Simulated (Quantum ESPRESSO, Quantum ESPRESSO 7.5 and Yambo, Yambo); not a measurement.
# MoS2 (P6_3/mmc): the gap under hydrostatic strain

Aim: the gap of MoS2 (P6_3/mmc) under hydrostatic strain, by PBE and G0W0.

Method: PBE and many-body steps on it, plane waves, in Quantum ESPRESSO 7.5 and Yambo 5.3.0.

The database entry behind the starting cell differs from later determinations by our own check (about 0.3 % long), so it need not match the best structure at ambient conditions.

## 1. Set-up

The structure is hexagonal, space group P6_3/mmc (No. 194). The conventional cell has a = 3.169 Å, b = 3.169 Å, c = 12.324 Å, α = 90.00°, β = 90.00°, γ = 120.00°. Nearest to Mo lie 6 S at 2.41 Å. S has 3 Mo at 2.41 Å nearest. Farther neighbours and most contacts between anions are not listed.

The cell and positions come from the Crystallography Open Database and are kept as given unless a step says otherwise.

## 2. Ground state

This step: Quantum ESPRESSO 7.5; DFT, PBE, plane waves, norm-conserving pseudopotentials.

The ground-state density comes first.

The input, pw.in:

```
&control
  calculation = 'scf'
  prefix = 'x'
  outdir = 'o'
  pseudo_dir = 'pseudo'
  tprnfor = .true.
  tstress = .true.
/
&system
  ibrav = 0
  nat = 6
  ntyp = 2
  ecutwfc = 72.0
  nbnd = 33
  force_symmorphic = .true.
/
&electrons
  conv_thr = 1e-10
  electron_maxstep = 80
  mixing_beta = 0.5
/
ATOMIC_SPECIES
  Mo 95.95 Mo.upf
  S 32.06 S.upf
CELL_PARAMETERS angstrom
  3.1690000000 -0.0000000000 0.0000000000
  -1.5845000000 2.7444345046 0.0000000000
  0.0000000000 0.0000000000 12.3240000000
ATOMIC_POSITIONS crystal
  Mo 0.3333333333 0.6666666667 0.2500000000
  Mo 0.6666666667 0.3333333333 0.7500000000
  S 0.3333333333 0.6666666667 0.6230000000
  S 0.6666666667 0.3333333333 0.1230000000
  S 0.3333333333 0.6666666667 0.8770000000
  S 0.6666666667 0.3333333333 0.3770000000
K_POINTS automatic
  6 6 2 0 0 0
```

Started as:

```bash
$ OMP_NUM_THREADS=1 mpirun -n 8 pw.x -nk 8 -in pw.in > pw.out
```

Log:

```text
Program PWSCF v.7.5 starts

     This program is part of the open-source Quantum ESPRESSO suite
     for quantum simulation of materials; please cite
         "P. Giannozzi et al., J. Phys.:Condens. Matter 21 395502 (2009);
         "P. Giannozzi et al., J. Phys.:Condens. Matter 29 465901 (2017);
         "P. Giannozzi et al., J. Chem. Phys. 152 154105 (2020);
     in publications or presentations arising from this work. More details at
     Message from routine setup:
[...]
total   stress  (Ry/bohr**3)                   (kbar)     P=       18.82
   0.00011812  -0.00000000   0.00000000           17.38       -0.00        0.00
   0.00000000   0.00011812   0.00000000            0.00       17.38        0.00
   0.00000000   0.00000000   0.00014762            0.00        0.00       21.72

     XML data file, charge density, pseudopotentials, collected wavefunctions

=------------------------------------------------------------------------------=
   JOB DONE.
=------------------------------------------------------------------------------=
[key lines of the parts left out:]
!    total energy              =    -369.79267793 Ry
convergence has been achieved in  13 iterations
```

The job ended after 13 s (8 MPI ranks of Arm Neoverse V2, shared host; peak memory 0.8 GiB).

Numbers from this step:

| Property | Result |
| --- | --- |
| total energy | -5031.2857 eV |
| gap | 0.8888 eV |
| k of the valence top | 0, 0, 0 |
| k of the conduction bottom | 0.1667, 0.1667, 0 |
| least direct gap | 1.654 eV |
| pressure | 1.882 GPa |

The gap is indirect, with the least direct gap 0.77 eV higher.

## 3. Empty states on the mesh, 6×6×2 mesh, 184 bands

The sums over transitions need many empty states on a uniform mesh; this step solves for them.

Changes to pw.in since step 2:

```diff
@@ -1,3 +1,3 @@
 &control
-  calculation = 'scf'
+  calculation = 'nscf'
   prefix = 'x'
@@ -5,4 +5,2 @@
   pseudo_dir = 'pseudo'
-  tprnfor = .true.
-  tstress = .true.
 /
@@ -13,3 +11,3 @@
   ecutwfc = 72.0
-  nbnd = 33
+  nbnd = 184
   force_symmorphic = .true.
@@ -17,5 +15,6 @@
 &electrons
-  conv_thr = 1e-10
+  conv_thr = 1e-9
   electron_maxstep = 80
-  mixing_beta = 0.5
+  diago_full_acc = .true.
+  diago_thr_init = 5e-6
 /
```

Started as:

```bash
$ OMP_NUM_THREADS=1 mpirun -n 8 pw.x -nk 4 -in pw.in > pw.out
```

Log:

```text
[banner, memory and clock lines left out]
Program PWSCF v.7.5 starts

     Atomic positions and unit cell read from directory:
     o/x.save/

     Message from routine setup:
     using ibrav=0 with symmetry is DISCOURAGED, use correct ibrav instead

     bravais-lattice index     =            0
     lattice parameter (alat)  =       5.9885  a.u.
     unit-cell volume          =     723.3082 (a.u.)^3
     number of atoms/cell      =            6
     number of atomic types    =            2
     number of electrons       =        52.00
[...]
[... 11 further rows ...]
[...]
k = 0.0000 0.0000-0.1286 (  7394 PWs)   bands (ev):

[...]
[... 11 further rows ...]
[...]
k = 0.0000 0.1925 0.0000 (  7442 PWs)   bands (ev):

[...]
[... 11 further rows ...]
    70.2643  70.5906  70.7358  70.7424  71.4155  71.7568  72.3734  72.4178
    72.4628  72.7119  72.8064  73.1028  73.4540  73.4863  74.1281  74.5192

          k = 0.0000 0.1925-0.1286 (  7432 PWs)   bands (ev):

     [... further k-points ...]

     highest occupied, lowest unoccupied level (ev):    10.9922   11.8810

     XML data file, pseudopotentials, collected wavefunctions
```

Run time: 37 s. Hardware: 8 MPI ranks; peak memory 0.91 GiB.

Numbers from this step:

```yaml
gap: 0.8888 eV
k_of_the_valence_top: 0, 0, 0
k_of_the_conduction_bottom: 0.1667, 0.1667, 0
least_direct_gap: 1.654 eV
k_points_computed: 14
lowest_point_of_the_top_converged_band_above_the_valence_top: 62.7875 eV
```

On this mesh the gap is 0.889 eV.

## 4. Conversion and set-up

This step: Yambo 5.3.0; conversion and set-up on PBE, plane waves, norm-conserving pseudopotentials.

The states are converted to the many-body program's format and the q mesh is built.

Started as:

```bash
$ (cd o/x.save; p2y > p2y.log; mv SAVE ../..); yambo > setup.log
```

Log:

```text
 Yambo, version 5.3.0

 [02] CORE Variables Setup
 =========================

  [02.01] Unit cells
  ==================

  Cell kind             :  HCP
  Atoms in the cell     :  Mo  S
  number of Mo atoms    :  2
  number of S  atoms    :   4

  List of atomic masses
  Mass of Mo    :  95.95000
  Mass of S     :  32.06000

  List of atomic coordinates    : [cc]
  Mo1       : -0.29943E-09   3.4575       5.8222      order 1
  Mo2       :   2.99427   1.72874  17.46674  order 2
  S1       : -0.29943E-09   3.4575       14.509      order 3
[...]
Q [ 1]         [rlu]:  0.000000  0.000000  0.000000
 Q [ 2]         [rlu]:  0.000000  0.000000 -0.500000
 Q [ 3]         [rlu]: -0.39822E-17  0.16667       0.0000
[...]
Q [ 8]         [rlu]:  0.11947E-16 -0.50000     -0.50000
 Q [ 9]         [rlu]:  0.166667  0.166667  0.000000
 Q [10]         [rlu]:  0.166667  0.166667 -0.500000
 Q [11]         [rlu]:  0.166667  0.333333  0.000000
 Q [12]         [rlu]:  0.166667  0.333333 -0.500000
 Q [13]         [rlu]:  0.333333  0.333333  0.000000
 Q [14]         [rlu]:  0.333333  0.333333 -0.500000

  [03.01] X indexes
  =================

   [03.01.01] Sigma indexes
   ========================

 [06] Game Over & Game summary
```

## 5. G0W0, strain +0 %

G0W0 replaces the xc potential by the self-energy, built once from these orbitals. Only a window of levels is corrected, while the sums run over the empty bands that the input names.

This step: G0W0 on PBE, plane waves, norm-conserving pseudopotentials.

The input, gw1.in:

```
HF_and_locXC
gw0
dyson
ppa
em1d
rim_cut
RandQpts= 1000000
RandGvec= 1 RL
EXXRLvcs= 72 Ry
VXCRLvcs= 288 Ry
Chimod= "HARTREE"
% BndsRnXp
 1 | 184 |
%
NGsBlkXp= 10 Ry
% LongDrXp
 1 | 1 | 1 |
%
% GbndRnge
 1 | 184 |
%
DysSolver= "n"
ExtendOut
PPAPntXp= 27.21138 eV
% QPkrange
 1 | 1 | 25 | 28 |
 9 | 9 | 25 | 28 |
 13 | 13 | 25 | 28 |
%
```

Started as:

```bash
$ OMP_NUM_THREADS=2 mpirun -n 4 yambo -F gw1.in -J gw1 -C gw1 > gw1.log
```

Log:

```text
 Yambo, version 5.3.0

 [02] CORE Variables Setup
 =========================

  [... cell, symmetries and grids as in the set-up ...]

  [02.05] Energies & Occupations
  ==============================

  [X] === General ===
  [X] Electronic Temperature                        :  0.000000  0.000000 [eV K]
  [X] Bosonic    Temperature                        :  0.000000  0.000000 [eV K]
  [X] Finite Temperature mode                       : no
  [X] El. density                                   :  0.48515E+24 [cm-3]
  [X] Fermi Level                                   :  10.99216 [eV]

  [X] === Gaps and Widths ===
  [X] Conduction Band Min                           :  0.888808 [eV]
  [X] Valence Band Max                              :  0.000000 [eV]
  [X] Filled Bands                                  :  26
  [X] Empty Bands                                   :   27  184
  [X] Direct Gap                                    :  1.653898 [eV]
  [X] Direct Gap localized at k                     :  13
  [X] Indirect Gap                                  :  0.888808 [eV]
  [X] Indirect Gap between kpts                     :   1   9
  [X] Last valence band width                       :  1.613810 [eV]
  [X] 1st conduction band width                     :  1.216218 [eV]

 [03] Transferred momenta grid and indexing
 ==========================================

 IBZ Q-points                                      :  14
 BZ  Q-points                                      :   72

 K/Q-points units:
 rlu = crystal or reduced units; cc = cartesian coordinates; iku = interal k-units

 Q [ 1]         [rlu]:  0.000000  0.000000  0.000000
 Q [ 2]         [rlu]:  0.000000  0.000000 -0.500000
 Q [ 3]         [rlu]: -0.39822E-17  0.16667       0.0000
[...]
Q [ 8]         [rlu]:  0.11947E-16 -0.50000     -0.50000
 Q [ 9]         [rlu]:  0.166667  0.166667  0.000000
 Q [10]         [rlu]:  0.166667  0.166667 -0.500000
 Q [11]         [rlu]:  0.166667  0.333333  0.000000
 Q [12]         [rlu]:  0.166667  0.333333 -0.500000
 Q [13]         [rlu]:  0.333333  0.333333  0.000000
 Q [14]         [rlu]:  0.333333  0.333333 -0.500000

 [04] Coloumb potential Random Integration (RIM)
 ===============================================

  [04.01] RIM initialization
  ==========================

  * Diagonal components only detected *

  8 x (sBL volume)        :  0.038104 [a.u.]
  sBZ random points       :  1000000
  Points outside the sBZ  :   7994252
  RL volume               :  0.342938 [a.u.]
  Integrated volume       :  0.343185 [a.u.]

  [04.02] RIM integrals
  =====================

  Gamma point sphere radius             :  0.061039 [a.u.]
  Points outside the sphere             :   799440
  [Int_sBZ(q=0) 1/q^2]*(Vol_sBZ)^(-1/3) =:  7.614149
                                 should be <:  7.795600

  Summary of Coulomb integrals for non-metallic bands |Q|[au] RIM/Bare

[...]
X Drude frequency                                :  0.000000  0.000000
  X poles                                          :  100.0000 [o/o]
  RL vectors in the sum                            :   9289
  [r,Vnl] included                                 : yes
  Field direction                                  :  0.577350E-5  0.577350E-5  0.577350E-5
  BZ energy Double Grid                            : no
  BZ energy DbGd points                            : 0
  BZ Q point size factor                           : -1.000000
  X Optical Averaged directions                    : none

 [07] Local Exchange-Correlation + Non-Local Fock
 ================================================

 [VXC] Plane waves :   59645
 [EXS] Plane waves :   7461

 QP @ state[ 1 ] K range:  1  1
 QP @ state[ 1 ] b range:  25  28
 QP @ state[ 2 ] K range:   9   9
 QP @ state[ 2 ] b range:  25  28
 QP @ state[ 3 ] K range:  13  13
 QP @ state[ 3 ] b range:  25  28

 [xc] Functional : Perdew, Burke & Ernzerhof(X)+Perdew, Burke & Ernzerhof(C)
 [xc] LIBXC used to calculate xc functional
  PP Number of Atomic Species                      :  2
  NLCC RL compoments                               :   59645
  PP Number of Atomic Species                      :  2
  NLCC RL compoments                               :   59645

 [xc] E_xc :  -24.88331 [Ha]
      E_xc :  -49.76662 [Ry]

  Local XC kind (lXC) : Perdew, Burke & Ernzerhof(X)+Perdew, Burke & Ernzerhof(C)
  Non-Local XC kind (nlXC) : Hartree-Fock

  Corrections @ K [1] :  [eV]
 <25|nlXC|25> = -16.53593  0.80295E-17 <25|lXC|25> = -15.41330  0.18882E-15
 <26|nlXC|26> = -16.96836  0.16532E-16 <26|lXC|26> = -16.39175 -0.37763E-15
 <27|nlXC|27> = -11.21799  0.60822E-19 <27|lXC|27> = -15.68152  0.18882E-15
[...]
Corrections @ K [9] :  [eV]
[...]
Corrections @ K [13] :  [eV]
[...]
<27|nlXC|27> = -13.42782  0.26600E-17 <27|lXC|27> = -17.61132 -0.75527E-15
 <28|nlXC|28> = -13.42782  0.38478E-18 <28|lXC|28> = -17.61132  0.000000

 [08] Dyson equation: Newton solver
 ==================================

  [08.01] G0W0 (W PPA)
  ====================

  [  GW  ] Bands range     :    1  184
  [GW/PPA] G damping       :  0.100000 [eV]

  QP @ state[ 1 ] K range:  1  1
  QP @ state[ 1 ] b range:  25  28
  QP @ state[ 2 ] K range:   9   9
  QP @ state[ 2 ] b range:  25  28
  QP @ state[ 3 ] K range:  13  13
  QP @ state[ 3 ] b range:  25  28

   Sc/G bands                                       :    1  184
   Sc/G damping                                     :  0.100000 ev
   Sc bands terminator                              : no
   Sx RL components                                 :   7461

   QP @ state[ 1 ] K range                          :  1  1
   QP @ state[ 1 ] b range                          :  25  28
   QP @ state[ 2 ] K range                          :   9   9
   QP @ state[ 2 ] b range                          :  25  28
   QP @ state[ 3 ] K range                          :  13  13
   QP @ state[ 3 ] b range                          :  25  28
   GF energies kind                                 : Perdew, Burke & Ernzerhof(X)+Perdew, Burke & Ernzerhof(C)
   GF WF`s kind                                     : Perdew, Burke & Ernzerhof(X)+Perdew, Burke & Ernzerhof(C)
   Xs energies kind                                 : Perdew, Burke & Ernzerhof(X)+Perdew, Burke & Ernzerhof(C)
   Xs WF`s kind                                     : Perdew, Burke & Ernzerhof(X)+Perdew, Burke & Ernzerhof(C)

 [11] Game Over & Game summary
```

This step gave:

```
G0W0 gap on the points computed              : 1.244 eV
starting gap on the mesh                     : 0.8888 eV
k of the valence top                         : 0, 0, 0
k of the conduction bottom                   : 0.1667, 0.1667, 0
least direct G0W0 gap on the computed points : 2.217 eV
Z at the valence top                         : 0.7785
Z at the conduction bottom                   : 0.7869
```

The gap on the mesh goes from 0.89 eV to 1.24 eV, a correction of +0.36 eV.

## 6. G0W0, strain -1 %

The cell differs from the one that the last finished run ended in (a 3.169 → 3.137 Å, b 3.169 → 3.137 Å, c 12.324 → 12.201 Å).

gw2.in, as its differences from gw1.in of step 5:

```diff
@@ -14,3 +14,3 @@
 %
-NGsBlkXp= 10 Ry
+NGsBlkXp= 353 RL
 % LongDrXp
```

Started as:

```bash
$ OMP_NUM_THREADS=2 mpirun -n 4 yambo -F gw2.in -J gw2 -C gw2 > gw2.log
```

Log:

```text
 Yambo, version 5.3.0

 [02] CORE Variables Setup
 =========================

  [... cell, symmetries and grids as in the set-up ...]

  [02.05] Energies & Occupations
  ==============================

  [X] === General ===
  [X] Electronic Temperature                        :  0.000000  0.000000 [eV K]
  [X] Bosonic    Temperature                        :  0.000000  0.000000 [eV K]
  [X] Finite Temperature mode                       : no
  [X] El. density                                   :  0.50000E+24 [cm-3]
[...]
QP @ state[ 2 ] b range                          :  25  28
   QP @ state[ 3 ] K range                          :  13  13
   QP @ state[ 3 ] b range                          :  25  28
   GF energies kind                                 : Perdew, Burke & Ernzerhof(X)+Perdew, Burke & Ernzerhof(C)
   GF WF`s kind                                     : Perdew, Burke & Ernzerhof(X)+Perdew, Burke & Ernzerhof(C)
   Xs energies kind                                 : Perdew, Burke & Ernzerhof(X)+Perdew, Burke & Ernzerhof(C)
   Xs WF`s kind                                     : Perdew, Burke & Ernzerhof(X)+Perdew, Burke & Ernzerhof(C)

 [11] Game Over & Game summary
```

This step gave:

```
G0W0 gap on the points computed              : 1.224 eV
starting gap on the mesh                     : 0.8647 eV
k of the valence top                         : 0, 0, 0
k of the conduction bottom                   : 0.1667, 0.1667, 0
least direct G0W0 gap on the computed points : 2.290 eV
```

The gap on the mesh goes from 0.86 eV to 1.22 eV, a correction of +0.36 eV.

Ground state, empty states and screening of this cell were made anew, as for the first cell; those steps are not shown. 

(Continued in part 2 of 2.)

[Paths, hosts, dates, memory and timing lines, banners, echoed tables and standing remarks are left out of the program output.]

[Logs are printed without paths, hosts, clocks, repeated set-up lines and the standing remarks that a program may print on its own settings, such as how far it seeks lower states.]

[Runs of the session that timed out or met a known fault of the program may be left out.]

[Hosts, paths, dates, database ids (printed as entryN), source tags and the programs' standing remarks are cut or masked in the printed files.]
